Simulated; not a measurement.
# The 1T-HfS2 bilayer (AA) under a gate, part 2 of 4

Wanted: Fermi level and gate voltage of the 1T-HfS2 bilayer (AA) as it is charged.

Plane-wave DFT, PBEsol-D3(BJ), built-in PAW.

So far. Step 2 (Relaxing the slab): The lattice constant a goes from 3.640 to 3.559 Å.

## (3) Gated layer, added electrons 0, start network

The slab is cut off from its images along the normal. A charged sheet stands for each gate, the layer takes the opposite charge, and a barrier ahead of the sheet keeps electrons from leaking to it. The uncharged case sets the zero; a dense mesh is needed because few carriers fill a small part of the zone.

The cell differs from the one that the last finished run ended in (c 49.824 → 47.916 Å).

Contents of input.yaml:

```yaml
crystal:
  lattice:
    - [3.5588327478, 0.0, 0.0]
    - [-1.7794163739, 3.0820395675, 0.0]
    - [0.0, 0.0, 47.915654545]
  atoms:
    - { symbol: S, position: [0.6666666667, 0.3333333333, 0.4111391191] }
    - { symbol: Hf, position: [0.0, 0.0, 0.441590273] }
    - { symbol: S, position: [0.3333333333, 0.6666666667, 0.4720160117] }
    - { symbol: S, position: [0.6666666667, 0.3333333333, 0.5279839883] }
    - { symbol: Hf, position: [0.0, 0.0, 0.558409727] }
    - { symbol: S, position: [0.3333333333, 0.6666666667, 0.5888608809] }
  periodic: [true, true, false]
  symmetry: { detect: true }
kpoints:
  mp_grid: { grid: [48, 48, 1] }
  band_path:
    path: [[0, 0, 0], [0.5, 0, 0], [0.33333333, 0.33333333, 0], [0, 0, 0]]
    npoints: 16
hamiltonian:
  xc: pbesol
  dispersion: d3bj
scf:
  occupations: { method: fermi_dirac, width: 0.02585 }
  convergence: { dr2_threshold: 1.0e-10 }
output:
  forces: true
  eigenvalues: true
  dos: { projected: true, e_range: [-3, 3], de: 0.01 }
  write_potential: true
  write_density: true
  volumetric_format: npy
  elf: true
external_charges:
  - { charge: 0, barrier: 10, axis: 3, height: 30.716, sigma: 0.25 }
```

Started as:

```console
$ dft run input.yaml --threads 4 --pin off --max-ram 12288MiB --backend cpu --events-out ev --progress --plain --runs-dir out
```

Numbers of over 12 decimals in the logs are rounded to 6 here.

Log:

```text
[...]
Crystal: 6 atoms, lattice volume = 525.561 Å³
Basis set: ecut = 420 eV, 10151 PW (Γ), exchange–correlation on 48×48×648 points (8 copies of the dense FFT grid, shifted against one another)
Bands: 46, of which v1, the nominal top of the filled ones, is band 38 counted from 1 (37 counted from 0)
Symmetry: 6 space group operations
k-points: 217 of 2304 (time reversal used)
[...]
SCF iter   1: F=—  HF=-34746.615232 eV  |F-HF|=—  |Δ(HF+E_count)|=         —  Δρ=2.73e-3  dr2=7.76e-2  ethr=1.77e-3  ⟨swp⟩=15.3  Hψ=71407  notcnv=0  defer=57
[...]
SCF iter  15: F=-34746.601666 eV  HF=-34746.601666 eV  |F-HF|=8.00e-11  |Δ(HF+E_count)|=  7.28e-11  Δρ=2.18e-8  dr2=2.74e-12  ethr=1.00e-12  ⟨swp⟩=24.6  Hψ=87409  notcnv=0
SCF 1 converged in 15 iterations: F = -34746.601666 eV  dr2 = 2.74e-12
[...]
NSCF: frozen V_eff on 49 k-points
[...]
SCF converged after 15 iterations
Free energy (F): -34746.601666 eV
[...]
Internal energy: -34746.601666 eV  (E = F + TS)
E sigma→0 (E₀):  -34746.601666 eV
Fermi energy:    -5.683038 eV
[...]
--- Forces (eV/Å), atoms and charges each counted from 1 ---
  atom   1  S      0.00000000     0.00000000     0.00150675
  atom   2  Hf     0.00000000    -0.00000000    -0.00074843
  atom   3  S      0.00000000    -0.00000000    -0.00279893
  atom   4  S      0.00000000     0.00000000     0.00089598
  atom   5  Hf     0.00000000     0.00000000    -0.00494159
  atom   6  S      0.00000000    -0.00000000    -0.08259643
  external charge   1     0.00000000     0.00000000     0.08868279
  max |Σ_I F_I| component, the external charges' with the atoms': 1.57e-7 eV/Å
--- Band table (eV; the first three rows and the last of 217) ---
  k-point 0: bands = [... 34 lower, -6.2415, -6.2415, -6.1113, -6.1113, -4.2240, -4.2240, -4.1825, -4.1825, ... 4 higher]
  k-point 1: bands = [... 34 lower, -6.2786, -6.2591, -6.1522, -6.1267, -4.2178, -4.2046, -4.1747, -4.1619, ... 4 higher]
  k-point 2: bands = [... 34 lower, -6.3678, -6.3090, -6.2673, -6.1713, -4.2052, -4.1587, -4.1483, -4.1033, ... 4 higher]
  k-point 216: bands = [... 34 lower, -8.3365, -8.0905, -8.0883, -7.9255, -3.4320, -3.2943, -2.7616, -2.7597, ... 4 higher]
```

Run time: 3.7 min. Hardware: 4 threads of Arm Neoverse V2, shared host; peak memory 3.3 GiB.

Numbers from this step:

* gap along the path: 0.8876 eV
* smallest direct gap along the path: 1.880 eV
* gap, the smaller of path and mesh: 0.8876 eV
* potential beyond the upper barrier and gate, less the barrier, from the Fermi level: 5.602 eV

Running mean over a fixed 2.5 Å (it still follows the layers) of the planar mean; beyond a gate it holds the 10 eV model barrier. Electron's electrostatic potential energy less the Fermi level against z:

```tsv
z (Å)	electron's electrostatic potential energy less the Fermi level (eV)
4	5.76
5	5.76
6	5.76
7	5.76
8	5.76
9	5.76
10	5.76
11	5.76
12	5.76
13	5.76
14	5.76
15	5.76
16	5.76
17	5.71
18	4.52
19	0.0312
20	-5.61
21	-8.18
22	-7.22
23	-1.79
24	0.391
25	-2.20
26	-7.50
27	-8.14
28	-5.12
29	0.406
30	6.84
31	11.7
32	15.2
33	15.6
34	15.6
35	15.6
36	15.6
37	15.6
38	15.6
39	15.6
40	15.6
41	15.6
42	15.6
43	15.6
44	15.6
```

The density of states has structure finer than the step of the table below, so its rows give means over 0.2 eV, whole bins alone (the curve runs from -3 to 2.44 eV). Peaks (eV: height): -2.98: 15.2, -2.77: 15.5, -2.49: 8.55, -2.13: 7.36, -1.71: 7.81, -1.54: 8.27, -0.70: 8.70.

The density of states by energy, zero at the Fermi level of the run, which the smearing sets inside the gap; means over each step:

energy (eV), density of states (states/eV a cell) and a bar:
```
     -2.8        9.5 ##############################
     -2.6        3.7 ############
     -2.4        4.1 #############
     -2.2        5.3 #################
     -2.0        4.9 ###############
     -1.8        5.5 #################
     -1.6        6.1 ###################
     -1.4        5.3 #################
     -1.2        3.3 ##########
     -1.0        1.9 ######
     -0.8        2.2 #######
     -0.6        1.0 ###
     -0.4        0.1 
     -0.2        0.0 
      0.0        0.0 
      0.2        0.0 
      0.4        0.2 #
      0.6        1.6 #####
      0.8        2.0 ######
      1.0        2.2 #######
      1.2        2.5 ########
      1.4        3.3 ##########
      1.6        4.2 #############
      1.8        2.9 #########
      2.0        2.7 #########
      2.2        2.8 #########
```

Projected DOS per atom over height of the atomic layer and energy from the Fermi level. Layers: S Hf S S Hf S from below.

Ten even steps from '_' (0.00 states/eV) to '@' (1.95 states/eV), each cell a mean:
```
__==____==__
__++____++__
__++____++__
__%%____%%__
__++____++__
__==____==__
__--____--__
__::____::__
____________
____________
____________
____________
::__....__::
::__::::__::
--__----__::
**..****..++
##..****..##
++..++++..++
**..++++..**
==..====..==
++::====::++
@@**@@@@**@@
```
Columns: height of the atomic layer (Å) from 19.7 to 28.2 (not evenly spaced); rows upwards: energy from the Fermi level (eV) from -2.98 to 2.42.

Electronic bands along the path, in eV, zero at the Fermi level of the run, which the smearing sets inside the gap:

```tsv
point	band 35	band 36	band 37	band 38	band 39	band 40	band 41	band 42
Γ	-0.56	-0.56	-0.43	-0.43	1.46	1.46	1.50	1.50
halfway	-1.54	-1.39	-1.36	-0.93	0.97	1.00	2.82	2.88
M	-2.30	-1.69	-1.54	-1.45	0.46	0.55	3.77	3.78
halfway	-2.74	-2.40	-2.13	-1.80	1.35	1.54	3.49	3.49
K	-2.65	-2.41	-2.41	-2.24	2.25	2.39	2.92	2.92
halfway	-2.23	-2.18	-1.28	-1.13	1.69	1.85	1.99	2.21
Γ	-0.56	-0.56	-0.43	-0.43	1.46	1.46	1.50	1.50
```

Force by atom:

```tsv
atom	x (eV/Å)	y (eV/Å)	z (eV/Å)	size
S1	0.0000	0.0000	0.0015	0.0015
Hf2	0.0000	0.0000	-0.0007	0.0007
S3	0.0000	0.0000	-0.0028	0.0028
S4	0.0000	0.0000	0.0009	0.0009
Hf5	0.0000	0.0000	-0.0049	0.0049
S6	0.0000	0.0000	-0.0826	0.0826
```

Electrostatic potential energy in the ca plane at fractional y = 0.000, with atoms of Hf within 0.2 Å of it. With pseudopotentials it is smooth inside the atoms' cores, unlike the true potential.

Values in eV, 5 rows by 16 columns, each cell a mean:
```
  0   0   0   0   0   0  -1  -8 -38 -32  -5  -1  -2 -19 -43 -19
  0   0   0   0   0   0  -1  -6 -13 -11  -5  -1  -3  -8 -14  -8
  0   0   0   0   0   0  -2  -7  -5  -6  -7  -2  -5  -7  -5  -6
  0   0   0   0   0   0  -1  -6 -19 -16  -4  -1  -2 -10 -23 -10
  0   0   0   0   0   0  -1  -9 -41 -36  -5  -1  -2 -22 -44 -22
```
Columns run along c (16.0 Å, from fractional 0.26 to 0.59 of the cell; values clipped at the 3rd and 97th percentile), rows up along a (3.6 Å). Atoms in or near the plane, at fractional coordinates: Hf at (0.44, 0.00), Hf at (0.56, 0.00).

Valence density in the ca plane at fractional y = 0.000, with atoms of Hf within 0.2 Å of it. It is the smooth field of the valence electrons, not physical close to the nuclei.

Ten steps, logarithmic in the rise over the least value, from '0' (0 e/Å³) to '9' (30 e/Å³), each cell a mean:
```
00000000000000000000015898510000000013798620
00000000000000000000012565210000000012465311
00000000000000000001111111111100000111111111
00000000000000000001111101111100001111111111
00000000000000000011111101111110001111101111
00000000000000000001111111111100001111111111
00000000000000000000111333111000000111233211
00000000000000000000014786410000000012677520
00000000000000000000015998510000000014799730
```
Columns run along c (16.0 Å, from fractional 0.26 to 0.59 of the cell), rows up along a (3.6 Å). Atoms in or near the plane, at fractional coordinates: Hf at (0.44, 0.00), Hf at (0.56, 0.00).

ELF in the ca plane at fractional y = 0.000, with atoms of Hf within 0.2 Å of it. It is the smooth field of the valence electrons, not physical close to the nuclei.

Values, 5 rows by 16 columns, each cell a mean:
```
0.00 0.00 0.00 0.00 0.00 0.01 0.09 0.17 0.65 0.52 0.16 0.04 0.13 0.28 0.76 0.28
0.00 0.00 0.00 0.00 0.00 0.07 0.45 0.64 0.25 0.32 0.64 0.16 0.51 0.50 0.20 0.50
0.00 0.00 0.00 0.00 0.00 0.13 0.62 0.78 0.39 0.50 0.77 0.23 0.63 0.70 0.26 0.70
0.00 0.00 0.00 0.00 0.00 0.04 0.33 0.51 0.30 0.30 0.52 0.12 0.40 0.39 0.32 0.39
0.00 0.00 0.00 0.00 0.00 0.00 0.05 0.11 0.72 0.59 0.09 0.02 0.08 0.30 0.81 0.30
```
Columns run along c (16.0 Å, from fractional 0.26 to 0.59 of the cell), rows up along a (3.6 Å). Atoms in or near the plane, at fractional coordinates: Hf at (0.44, 0.00), Hf at (0.56, 0.00).

The gap, the smaller of path and mesh, is 0.888 eV.

## (4) Gated layer, added electrons 1×10¹³ per cm², start atoms

input.yaml, the sections that differ from step 3:

```yaml
total_charge: -0.010968
kpoints:
  mp_grid: { grid: [48, 48, 1] }
output:
  forces: true
  eigenvalues: true
  write_potential: true
  write_density: true
  volumetric_format: npy
external_charges:
  - { charge: 0, barrier: 10, axis: 3, height: 30.716, sigma: 0.25 }
  - { charge: 0.010968, axis: 3, height: 32.216, sigma: 0.33 }
# crystal, hamiltonian, scf: as in step 3
```

Log:

```text
[...]
Crystal: 6 atoms, lattice volume = 525.561 Å³
Basis set: ecut = 420 eV, 10151 PW (Γ), exchange–correlation on 48×48×648 points (8 copies of the dense FFT grid, shifted against one another)
Bands: 46, of which v1, the nominal top of the filled ones, is band 38 counted from 1 (37 counted from 0)
Symmetry: 6 space group operations
k-points: 217 of 2304 (time reversal used)
[...]
SCF iter   1: F=—  HF=-34748.189411 eV  |F-HF|=—  |Δ(HF+E_count)|=         —  Δρ=2.49e-2  dr2=4.78e0  ethr=3.10e-3  ⟨swp⟩=16.1  Hψ=72208  notcnv=0  defer=5
[...]
SCF iter  15: F=-34746.655534 eV  HF=-34746.655534 eV  |F-HF|=3.71e-10  |Δ(HF+E_count)|=   1.44e-9  Δρ=3.62e-8  dr2=1.51e-11  ethr=1.00e-12  ⟨swp⟩=10.1  Hψ=72477  notcnv=0
SCF 1 converged in 15 iterations: F = -34746.655534 eV  dr2 = 1.51e-11
[...]
SCF converged after 15 iterations
Free energy (F): -34746.655534 eV
[...]
Internal energy: -34746.654711 eV  (E = F + TS)
E sigma→0 (E₀):  -34746.655122 eV
Entropy (-TS):   -0.000823 eV (-0.137 meV/atom)
Fermi energy:    -4.963814 eV
[...]
--- Forces (eV/Å), atoms and charges each counted from 1 ---
  atom   1  S      0.00000000     0.00000000     0.00251099
  atom   2  Hf     0.00000000    -0.00000000    -0.00827276
  atom   3  S      0.00000000    -0.00000000     0.00380382
  atom   4  S      0.00000000     0.00000000     0.01264251
  atom   5  Hf     0.00000000     0.00000000    -0.04890875
  atom   6  S      0.00000000    -0.00000000    -0.05357555
  external charge   1     0.00000000     0.00000000     0.09279305
  external charge   2     0.00000000     0.00000000    -0.00099145
  max |Σ_I F_I| component, the external charges' with the atoms': 1.86e-6 eV/Å
--- Band table (eV; the first three rows and the last of 217) ---
  k-point 0: bands = [... 34 lower, -5.9660, -5.9660, -5.8266, -5.8266, -3.9504, -3.9504, -3.8893, -3.8893, ... 4 higher]
  k-point 1: bands = [... 34 lower, -6.0032, -5.9835, -5.8674, -5.8421, -3.9440, -3.9309, -3.8817, -3.8689, ... 4 higher]
  k-point 2: bands = [... 34 lower, -6.0934, -6.0331, -5.9821, -5.8868, -3.9310, -3.8744, -3.8664, -3.8107, ... 4 higher]
  k-point 216: bands = [... 34 lower, -8.0496, -7.8172, -7.8000, -7.6444, -3.1528, -3.0077, -2.4864, -2.4752, ... 4 higher]
```

It took 3.9 min on 4 threads; peak memory 3.3 GiB.

Numbers from this step:

- energy at zero smearing: -34746.6551 eV
- potential beyond the upper barrier and gate, less the barrier, from the Fermi level: 4.578 eV

Force by atom:

```tsv
atom	x (eV/Å)	y (eV/Å)	z (eV/Å)	size
S1	0.0000	0.0000	0.0025	0.0025
Hf2	0.0000	0.0000	-0.0083	0.0083
S3	0.0000	0.0000	0.0038	0.0038
S4	0.0000	0.0000	0.0126	0.0126
Hf5	0.0000	0.0000	-0.0489	0.0489
S6	0.0000	0.0000	-0.0536	0.0536
```

Against the uncharged case this takes +1.02 V.

## (5) Gated layer, added electrons -1×10¹³ per cm², start atoms

Changes to input.yaml since step 4:

```diff
@@ -14,3 +14,3 @@
   symmetry: { detect: true }
-total_charge: -0.010968
+total_charge: 0.010968
 kpoints:
@@ -31,2 +31,2 @@
   - { charge: 0, barrier: 10, axis: 3, height: 30.716, sigma: 0.25 }
-  - { charge: 0.010968, axis: 3, height: 32.216, sigma: 0.33 }
+  - { charge: -0.010968, axis: 3, height: 32.216, sigma: 0.33 }
```

Log:

```text
[...]
Crystal: 6 atoms, lattice volume = 525.561 Å³
Basis set: ecut = 420 eV, 10151 PW (Γ), exchange–correlation on 48×48×648 points (8 copies of the dense FFT grid, shifted against one another)
Bands: 46, of which v1, the nominal top of the filled ones, is band 38 counted from 1 (37 counted from 0)
Symmetry: 6 space group operations
k-points: 217 of 2304 (time reversal used)
[...]
--- Band table (eV; the first three rows and the last of 217) ---
  k-point 0: bands = [... 34 lower, -6.5299, -6.5299, -6.3917, -6.3917, -4.5182, -4.5182, -4.4554, -4.4554, ... 4 higher]
  k-point 1: bands = [... 34 lower, -6.5667, -6.5474, -6.4325, -6.4072, -4.5117, -4.4986, -4.4478, -4.4350, ... 4 higher]
  k-point 2: bands = [... 34 lower, -6.6540, -6.5971, -6.5473, -6.4519, -4.4986, -4.4420, -4.4323, -4.3768, ... 4 higher]
  k-point 216: bands = [... 34 lower, -8.6106, -8.3770, -8.3589, -8.2077, -3.7190, -3.5729, -3.0494, -3.0403, ... 4 higher]
[key lines of the parts left out:]
SCF converged after 16 iterations
Free energy (F): -34746.532505 eV
Fermi energy:    -6.423064 eV
```

Wall time 4.1 min (4 threads); peak memory 3.3 GiB.

Against the uncharged case this takes -1.05 V.

## (6) Gated layer, added electrons 3×10¹³ per cm², start atoms

Changes to input.yaml since step 5:

```diff
@@ -14,3 +14,3 @@
   symmetry: { detect: true }
-total_charge: 0.010968
+total_charge: -0.032905
 kpoints:
@@ -31,2 +31,2 @@
   - { charge: 0, barrier: 10, axis: 3, height: 30.716, sigma: 0.25 }
-  - { charge: -0.010968, axis: 3, height: 32.216, sigma: 0.33 }
+  - { charge: 0.032905, axis: 3, height: 32.216, sigma: 0.33 }
```

Log:

```text
[...]
Crystal: 6 atoms, lattice volume = 525.561 Å³
Basis set: ecut = 420 eV, 10151 PW (Γ), exchange–correlation on 48×48×648 points (8 copies of the dense FFT grid, shifted against one another)
Bands: 46, of which v1, the nominal top of the filled ones, is band 38 counted from 1 (37 counted from 0)
Symmetry: 6 space group operations
k-points: 217 of 2304 (time reversal used)
[...]
--- Band table (eV; the first three rows and the last of 217) ---
  k-point 0: bands = [... 34 lower, -5.4189, -5.4189, -5.2580, -5.2580, -3.4000, -3.4000, -3.3108, -3.3108, ... 4 higher]
  k-point 1: bands = [... 34 lower, -5.4563, -5.4361, -5.2987, -5.2736, -3.3936, -3.3805, -3.3035, -3.2906, ... 4 higher]
  k-point 2: bands = [... 34 lower, -5.5477, -5.4853, -5.4129, -5.3186, -3.3806, -3.3239, -3.2886, -3.2327, ... 4 higher]
  k-point 216: bands = [... 34 lower, -7.4836, -7.2632, -7.2297, -7.0834, -2.5969, -2.4370, -1.9338, -1.9153, ... 4 higher]
[key lines of the parts left out:]
SCF converged after 13 iterations
Free energy (F): -34746.744521 eV
Fermi energy:    -4.375904 eV
```

Run time: 3.4 min. Hardware: 4 threads; peak memory 3.3 GiB.

Against the uncharged case this takes +2.19 V.

## (7) Gated layer, added electrons -3×10¹³ per cm², start atoms

Changes to input.yaml since step 6:

```diff
@@ -14,3 +14,3 @@
   symmetry: { detect: true }
-total_charge: -0.032905
+total_charge: 0.032905
 kpoints:
@@ -31,2 +31,2 @@
   - { charge: 0, barrier: 10, axis: 3, height: 30.716, sigma: 0.25 }
-  - { charge: 0.032905, axis: 3, height: 32.216, sigma: 0.33 }
+  - { charge: -0.032905, axis: 3, height: 32.216, sigma: 0.33 }
```

Log:

```text
[...]
Crystal: 6 atoms, lattice volume = 525.561 Å³
Basis set: ecut = 420 eV, 10151 PW (Γ), exchange–correlation on 48×48×648 points (8 copies of the dense FFT grid, shifted against one another)
Bands: 46, of which v1, the nominal top of the filled ones, is band 38 counted from 1 (37 counted from 0)
Symmetry: 6 space group operations
k-points: 217 of 2304 (time reversal used)
[...]
--- Band table (eV; the first three rows and the last of 217) ---
  k-point 0: bands = [... 34 lower, -7.1131, -7.1131, -6.9506, -6.9506, -5.1101, -5.1101, -5.0024, -5.0024, ... 4 higher]
  k-point 1: bands = [... 34 lower, -7.1494, -7.1305, -6.9912, -6.9662, -5.1034, -5.0904, -4.9951, -4.9823, ... 4 higher]
  k-point 2: bands = [... 34 lower, -7.2315, -7.1798, -7.1048, -7.0112, -5.0899, -5.0334, -4.9799, -4.9244, ... 4 higher]
  k-point 216: bands = [... 34 lower, -9.1707, -8.9516, -8.8928, -8.7721, -4.3000, -4.1282, -3.6285, -3.6085, ... 4 higher]
[key lines of the parts left out:]
SCF converged after 15 iterations
Free energy (F): -34746.374463 eV
Fermi energy:    -7.059437 eV
```

It took 3.7 min on 4 threads; peak memory 3.3 GiB.

Against the uncharged case this takes -2.28 V.

## (8) Gated layer, added electrons 10×10¹³ per cm²

input.yaml, the sections that differ from step 7:

```yaml
total_charge: -0.109685
kpoints:
  mp_grid: { grid: [48, 48, 1] }
  band_path:
    path: [[0, 0, 0], [0.5, 0, 0], [0.33333333, 0.33333333, 0], [0, 0, 0]]
    npoints: 16
output:
  forces: true
  eigenvalues: true
  dos: { projected: true, e_range: [-3, 3], de: 0.01 }
  write_potential: true
  write_density: true
  volumetric_format: npy
  elf: true
external_charges:
  - { charge: 0, barrier: 10, axis: 3, height: 30.716, sigma: 0.25 }
  - { charge: 0.109685, axis: 3, height: 32.216, sigma: 0.33 }
# crystal, hamiltonian, scf: as in step 7
```

Log:

```text
[...]
Crystal: 6 atoms, lattice volume = 525.561 Å³
Basis set: ecut = 420 eV, 10151 PW (Γ), exchange–correlation on 48×48×648 points (8 copies of the dense FFT grid, shifted against one another)
Bands: 46, of which v1, the nominal top of the filled ones, is band 38 counted from 1 (37 counted from 0)
Symmetry: 6 space group operations
k-points: 217 of 2304 (time reversal used)
[...]
--- Band table (eV; the first three rows and the last of 217) ---
  k-point 0: bands = [... 34 lower, -3.5318, -3.5318, -3.3009, -3.3009, -1.4797, -1.4797, -1.3411, -1.3411, ... 4 higher]
  k-point 1: bands = [... 34 lower, -3.5694, -3.5484, -3.3415, -3.3167, -1.4737, -1.4604, -1.3340, -1.3211, ... 4 higher]
  k-point 2: bands = [... 34 lower, -3.6618, -3.5961, -3.4555, -3.3623, -1.4619, -1.4044, -1.3196, -1.2634, ... 4 higher]
  k-point 216: bands = [... 34 lower, -5.5369, -5.3292, -5.2716, -5.1465, -0.6756, -0.4770, -0.0252, 0.0026, ... 4 higher]
[key lines of the parts left out:]
SCF converged after 14 iterations
Free energy (F): -34746.870333 eV
Fermi energy:    -2.395850 eV
```

The job ended after 3.8 min (4 threads; peak memory 3.3 GiB; 15 min of CPU time).

Running mean over a fixed 2.5 Å (it still follows the layers) of the planar mean; beyond a gate it holds the 10 eV model barrier. Table of electron's electrostatic potential energy less the Fermi level by z:

```tsv
z (Å)	electron's electrostatic potential energy less the Fermi level (eV)
4	5.34
5	5.34
6	5.34
7	5.34
8	5.34
9	5.34
10	5.34
11	5.34
12	5.34
13	5.34
14	5.34
15	5.34
16	5.33
17	5.29
18	4.09
19	-0.395
20	-6.03
21	-8.61
22	-7.65
23	-2.24
24	-0.0877
25	-2.69
26	-8.03
27	-8.73
28	-5.84
29	-0.803
30	4.51
31	7.77
32	9.92
33	9.57
34	9.46
35	9.45
36	9.45
37	9.45
38	9.45
39	9.45
40	9.45
41	9.45
42	9.45
43	9.45
44	9.45
```

Against the uncharged case this takes +6.15 V.

(Continued in part 3 of 4.)

[Logs are printed without paths, hosts, clocks, repeated set-up lines and the standing remarks that a program may print on its own settings, such as how far it seeks lower states.]

[Hosts, paths, dates, database ids (printed as entryN), source tags and the programs' standing remarks are cut or masked in the printed files.]

[Maps of the electrostatic potential energy from the program leave out the sawtooth potential of an applied field or a dipole correction, so their vacuum need not be flat; planar profiles and work functions include it.]
